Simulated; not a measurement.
# 1 ML Co on Au(001), 3 substrate layers: which magnetic order is lowest, part 2 of 2

Does 1 ML Co on Au(001), 3 substrate layers prefer parallel or opposed moments?

Plane-wave spin-polarised DFT; first run at PBE; each input names its own settings.

So far. Step 4 (Run 1 (ferro +)): The run ends ferromagnetic, with moments up to 1.99 μB.

In doubt: warnings of the run leave room for a lower electronic state (step 6), so energies may not be the lowest and differences between runs may mislead.

## Step 5: Run 2 (antiferro q=(1/2,1/2,0) +−)

Level of this step: PBE; plane-wave spin-polarised DFT, collinear, PAW, self-consistent single point; PAW set soft_1.

Wavevectors q are in fractions of the reciprocal vectors of the first cell as typed.

Now an order with opposed moments, at the same cutoff and smearing.

The cell is doubled to 8 atoms to hold this order.

input.yaml

```yaml
crystal:
  lattice:
    - [5.75585, 0.0, 0.0]
    - [2.877925, 2.877925, 0.0]
    - [0.0, 0.0, 19.827639]
  atoms:
    - { symbol: Au, position: [0.0, 0.0, 0.34642565] }
    - { symbol: Au, position: [0.5, 0.0, 0.34642565] }
    - { symbol: Au, position: [0.0, 0.5, 0.45391379] }
    - { symbol: Au, position: [0.5, 0.5, 0.45391379] }
    - { symbol: Au, position: [0.0, 0.0, 0.56398618] }
    - { symbol: Au, position: [0.5, 0.0, 0.56398618] }
    - { symbol: Co, position: [0.0, 0.5, 0.64966338], spin: 2.0 }
    - { symbol: Co, position: [0.5, 0.5, 0.64966338], spin: -2.0 }
magnetization:
  spin_polarized: true
kpoints:
  mp_grid: { grid: [8, 16, 1] }
hamiltonian:
  xc: pbe
  pseudopotentials: { kind: paw, paw: { folder: soft_1 } }
scf:
  occupations: { method: fermi_dirac, width: 0.1 }
checkpoint:
  write: ground.run
  compress: false
  write_wavefunctions: false
  write_every: 100000
output:
  write_density: true
  write_potential: true
  elf: true
  volumetric_format: npy
```

On the command line:

```console
$ dft run input.yaml --threads 4 --pin off --max-ram 8192MiB --backend cpu --events-out ev --progress --plain --runs-dir out
```

Numbers of over 12 decimals in the logs are rounded to 6 here.

The program printed:

```text
Engine: dft, aarch64-unknown-linux-gnu
Pseudopotentials: kind: paw
Pseudopotential: Au, paw, valence charge 19, recommended cutoff 420 eV (normal), soft_1/Au.paw
Pseudopotential: Co, paw, valence charge 17, recommended cutoff 420 eV (normal), soft_1/Co.paw
Functional definition: PBE
  parameter kappa = 0.804
  parameter beta = 0.066725
  exchange = pbe_x(kappa = kappa, mu = beta*pi^2/3)
  correlation = pbe_c(beta = beta)
Crystal: 8 atoms, lattice volume = 328.443 Å³
Basis set: ecut = 420 eV, 6451 PW (Γ)
Bands: 92, of which v1, the nominal top of the filled ones, is band 74 counted from 1 (73 counted from 0)
Symmetry: 8 space group operations
Space group: P4mm (ITA 99), of the structure as read, at distance tolerance 6.9e-5 Å
Magnetic group: BNS 99.169 (UNI 829), of the structure as read, at distance tolerance 6.9e-5 Å
k-points: 25 of 128
Non-local potential: Au, projectors of the file, l = 0: 3, l = 1: 2, l = 2: 2, l = 3: 1
Non-local potential: Co, projectors of the file, l = 0: 3, l = 1: 2, l = 2: 3, l = 3: 1
PAW form: soft (Blöchl's): semilocal exchange-correlation on the pseudo side does not see the compensation charge
PAW one-centre angular grid: Au, 590 points (default); XC on 64 Gauss nodes
PAW one-centre angular grid: Co, 590 points (default); XC on 64 Gauss nodes
Initial density: superposition of atomic densities (neutral atoms: chi_scale 0, normalization atom)
Starting moments: Σ|m| = 4 μB on 2 of 8 sites
Starting magnetic order: antiferromagnet; a translation exchanges its spin sublattices: spin-degenerate at every k-point
Initial wavefunctions: pseudopotential atomic-orbital guess
Functional: x = pbe(κ = 0.804, μ = 0.219515), c = pbe(β = 0.066725)
SCF iter   1: F=—  HF=-89154.610481 eV  |F-HF|=—  |Δ(HF+E_count)|=         —  Δρ=3.40e-2 (↑3.40e-2 ↓3.40e-2)  dr2=3.18e1  dr2_m=1.82e-1  M=0.000 μB ∫|m|=3.645 μB  β_m=0.30  ethr=3.10e-3  ⟨swp⟩=6.2  Hψ=9085  notcnv=0  defer=76
Mixer restart at iter 1: flushing history
preconditioner: auto → LDOS  [metal: Δε(μ)=0.006 eV  Ē_g=7.537 eV  σ=0.100 eV  W_gap=0.01  n_scr=86 (ndim 8)  ℏωp=18.8 eV  f_vac=0.534  D(μ)=14.63/eV (n_scr^D=120)]
spin=Collinear: LDOS preconditioning applied to the charge; magnetization (m = ρ↑ − ρ↓) channel mixes plain (no charge-response kernel on spin).
SCF iter   2: F=—  HF=-89153.792651 eV  |F-HF|=—  |Δ(HF+E_count)|=   8.18e-1  Δρ=2.10e-2 (↑2.10e-2 ↓2.10e-2)  dr2=1.21e1  dr2_m=1.68e-2  M=0.000 μB ∫|m|=3.913 μB  β_m=0.46  ethr=3.10e-3  ⟨swp⟩=2.4  Hψ=3812  notcnv=0  defer=146
SCF iter   3: F=—  HF=-89154.511746 eV  |F-HF|=—  |Δ(HF+E_count)|=   7.19e-1  Δρ=6.11e-3 (↑6.11e-3 ↓6.11e-3)  dr2=8.28e-1  dr2_m=3.44e-2  M=0.000 μB ∫|m|=4.223 μB  β_m=0.59  ethr=3.10e-3  ⟨swp⟩=2.4  Hψ=3690  notcnv=0  defer=146
SCF iter   4: F=—  HF=-89154.838218 eV  |F-HF|=—  |Δ(HF+E_count)|=   3.26e-1  Δρ=3.16e-3 (↑3.16e-3 ↓3.16e-3)  dr2=8.43e-2  dr2_m=3.98e-3  M=0.000 μB ∫|m|=4.197 μB  β_m=0.61  ethr=5.60e-4  ⟨swp⟩=2.0  Hψ=3039  notcnv=0  defer=157
SCF iter   5: F=—  HF=-89155.248046 eV  |F-HF|=—  |Δ(HF+E_count)|=         —  Δρ=8.24e-3 (↑8.24e-3 ↓8.24e-3)  dr2=8.62e-2  dr2_m=1.03e-1  M=0.000 μB ∫|m|=4.236 μB  β_m=1.00  ethr=5.70e-5  ⟨swp⟩=2.0  Hψ=3730  notcnv=0  defer=157  κ⁻¹=1.1e-3(r=3)
SCF iter   6: F=—  HF=-89155.005989 eV  |F-HF|=—  |Δ(HF+E_count)|=   2.42e-1  Δρ=8.98e-4 (↑8.98e-4 ↓8.98e-4)  dr2=1.37e-2  dr2_m=9.25e-4  M=0.000 μB ∫|m|=4.217 μB  β_m=0.61  ethr=3.38e-5  ⟨swp⟩=2.3  Hψ=4597  notcnv=0  defer=152
SCF iter   7: F=—  HF=-89155.006615 eV  |F-HF|=—  |Δ(HF+E_count)|=   6.26e-4  Δρ=4.99e-4 (↑4.99e-4 ↓4.99e-4)  dr2=5.07e-4  dr2_m=5.16e-4  M=0.000 μB ∫|m|=4.201 μB  β_m=0.80  ethr=9.26e-6  ⟨swp⟩=2.3  Hψ=3246  notcnv=0  defer=152
SCF iter   8: F=—  HF=-89155.008247 eV  |F-HF|=—  |Δ(HF+E_count)|=   1.63e-3  Δρ=2.55e-4 (↑2.55e-4 ↓2.55e-4)  dr2=7.06e-4  dr2_m=5.91e-5  M=0.000 μB ∫|m|=4.195 μB  β_m=0.77  ethr=3.43e-7  ⟨swp⟩=3.1  Hψ=5246  notcnv=0  defer=152
SCF iter   9: F=—  HF=-89155.008293 eV  |F-HF|=—  |Δ(HF+E_count)|=   4.59e-5  Δρ=9.81e-5 (↑9.81e-5 ↓9.81e-5)  dr2=1.05e-4  dr2_m=1.01e-5  M=0.000 μB ∫|m|=4.190 μB  β_m=0.77  ethr=3.43e-7  ⟨swp⟩=2.0  Hψ=3993  notcnv=0  defer=152
[...]
SCF iter  13: F=—  HF=-89155.008384 eV  |F-HF|=—  |Δ(HF+E_count)|=   1.70e-5  Δρ=6.32e-6 (↑6.32e-6 ↓6.32e-6)  dr2=5.17e-7  dr2_m=1.41e-8  M=0.000 μB ∫|m|=4.193 μB  β_m=0.65  ethr=3.55e-9  ⟨swp⟩=2.0  Hψ=3350  notcnv=0  defer=152
SCF iter  14: F=—  HF=-89155.008388 eV  |F-HF|=—  |Δ(HF+E_count)|=   3.93e-6  Δρ=1.89e-6 (↑1.87e-6 ↓1.89e-6)  dr2=4.25e-8  dr2_m=5.35e-9  M=0.000 μB ∫|m|=4.193 μB  β_m=0.66  ethr=3.49e-10  ⟨swp⟩=2.0  Hψ=3317  notcnv=0  defer=152
SCF iter  15: F=—  HF=-89155.008391 eV  |F-HF|=—  |Δ(HF+E_count)|=   3.24e-6  Δρ=3.11e-6 (↑3.11e-6 ↓3.10e-6)  dr2=1.44e-7  dr2_m=3.85e-9  M=0.000 μB ∫|m|=4.193 μB  β_m=0.72  ethr=2.87e-11  ⟨swp⟩=2.1  Hψ=3933  notcnv=0  defer=152
SCF iter  16: F=-89155.008396 eV  HF=-89155.008396 eV  |F-HF|=7.10e-9  |Δ(HF+E_count)|=   5.55e-6  Δρ=7.19e-7 (↑7.19e-7 ↓7.12e-7)  dr2=8.31e-9  dr2_m=3.24e-10  M=0.000 μB ∫|m|=4.193 μB  ethr=2.87e-11  ⟨swp⟩=12.5  Hψ=8309  notcnv=0
SCF 1 converged in 16 iterations: F = -89155.008396 eV  dr2 = 8.31e-9
[...]
Symmetry: 4 space group operations
k-points: 34 of 128
[...]
Starting moments: Σ|m| = 4 μB on 2 of 8 sites; this step starts from the density that it was given
[...]
the translation (0.5, 0, 0) carries every atom to within crystal.symmetry.tolerance of an atom of its element with the starting moment reversed, but both spin channels are solved: the run starts from a saved state that isn't shown to keep it, or this solve from the single point that its walk made first
[...]
spin=Collinear: LDOS preconditioning applied to the charge; magnetization (m = ρ↑ − ρ↓) channel mixes plain (no charge-response kernel on spin).
[...]
```

The job ended after 4.6 min (4 threads of Arm Neoverse V2, shared host; peak memory 4.3 GiB).

The run was cut off at the time limit after its SCF loop had closed; no result of it is taken.

## Step 6: Order 3, typed as antiferro q=(0,1/2,0) +−

The density is converged from the given moments; the state reached depends on that start.

This order needs a doubled cell of 8 atoms.

input.yaml, the sections that differ from step 5:

```yaml
crystal:
  lattice:
    - [2.877925, 0.0, 0.0]
    - [0.0, 5.75585, 0.0]
    - [0.0, 0.0, 19.827639]
  atoms:
    - { symbol: Au, position: [0.0, 0.0, 0.34642565] }
    - { symbol: Au, position: [0.0, 0.5, 0.34642565] }
    - { symbol: Au, position: [0.5, 0.25, 0.45391379] }
    - { symbol: Au, position: [0.5, 0.75, 0.45391379] }
    - { symbol: Au, position: [0.0, 0.0, 0.56398618] }
    - { symbol: Au, position: [0.0, 0.5, 0.56398618] }
    - { symbol: Co, position: [0.5, 0.25, 0.64966338], spin: 2.0 }
    - { symbol: Co, position: [0.5, 0.75, 0.64966338], spin: -2.0 }
kpoints:
  mp_grid: { grid: [16, 8, 1] }
# magnetization, hamiltonian, scf, checkpoint: as in step 5
# output: removed
```

The program printed:

```text
[...]
Crystal: 8 atoms, lattice volume = 328.443 Å³
Basis set: ecut = 420 eV, 6433 PW (Γ)
Bands: 92, of which v1, the nominal top of the filled ones, is band 74 counted from 1 (73 counted from 0)
Symmetry: 4 space group operations
[...]
k-points: 45 of 128
[...]
Starting moments: Σ|m| = 4 μB on 2 of 8 sites
[...]
Free energy (F): -89155.127321 eV
[...]
Internal energy: -89154.885280 eV  (E = F + TS)
E sigma→0 (E₀):  -89155.006300 eV
Entropy (-TS):   -0.242041 eV (-30.255 meV/atom)
Fermi energy:    4.771586 eV
[...]
[key lines of the parts left out:]
SCF converged after 17 iterations
Magnetization: 0.0000 μB (74.0000 up, 74.0000 down)
```

The job ended after 3.5 min (4 threads; peak memory 5.4 GiB).

Site moment by atom:

| atom | site moment (μB) |
| --- | --- |
| Au1 | 0.00 |
| Au2 | 0.00 |
| Au3 | 0.00 |
| Au4 | 0.00 |
| Au5 | 0.00 |
| Au6 | 0.00 |
| Co7 | 1.95 |
| Co8 | -1.95 |

The run ends antiferromagnetic, with moments up to 1.95 μB, 21.6 meV an atom above the first run in free energy.

## Step 7: Ranking

Lowest of the starts tried; no proof of the ground state. Ranking, by row:

| typed order | final state | order kept | energy over the lowest (meV an atom) | energy (meV a magnetic atom) | largest moment (μB) | net moment (μB a cell) | atoms |
| --- | --- | --- | --- | --- | --- | --- | --- |
| ferro + | ferromagnetic | yes | 0 | 0 | 1.988 | 1.955 | 4 |
| antiferro q=(0,1/2,0) +- | antiferromagnetic | yes | 21.64 | 86.56 | 1.95 | 0 | 8 |

## Step 8: Summary of results

```
lowest state found                : ferromagnetic (typed ferro +)
largest site moment in that state : 1.99 μB
net moment a cell in that state   : 1.95 μB
next state                        : antiferromagnetic, 86.6 meV a magnetic atom higher
```

What this shows: Of the runs that finished, the ferromagnetic state from the start «ferro +» lies lowest, with moments up to 1.99 μB, 87 meV a magnetic atom below the next, an antiferromagnetic state. The moments on Co change by no more than 2 % between the orders, so they keep their size. Not in the ranking, since the run did not finish: «antiferro q=(1/2,1/2,0) +−».

What this leaves open: Only free energies at a smearing of 0.1 eV are compared; with states at the Fermi level the differences shift at zero width. Only 2 distinct collinear end states were compared; further patterns, canted and longer-period orders are not in the ranking.

[Logs and program files are shortened in this print: banners, set-up blocks, solver, clock and traceback lines can be left out without a mark of their own.]

[Logs are printed without paths, hosts, clocks, repeated set-up lines and the standing remarks that a program may print on its own settings, such as how far it seeks lower states.]

[Hosts, paths, dates, database ids (printed as entryN), source tags and the programs' standing remarks are cut or masked in the printed files.]

[Where a cell is said to come from a database of computed structures, the database is the Materials Project.]
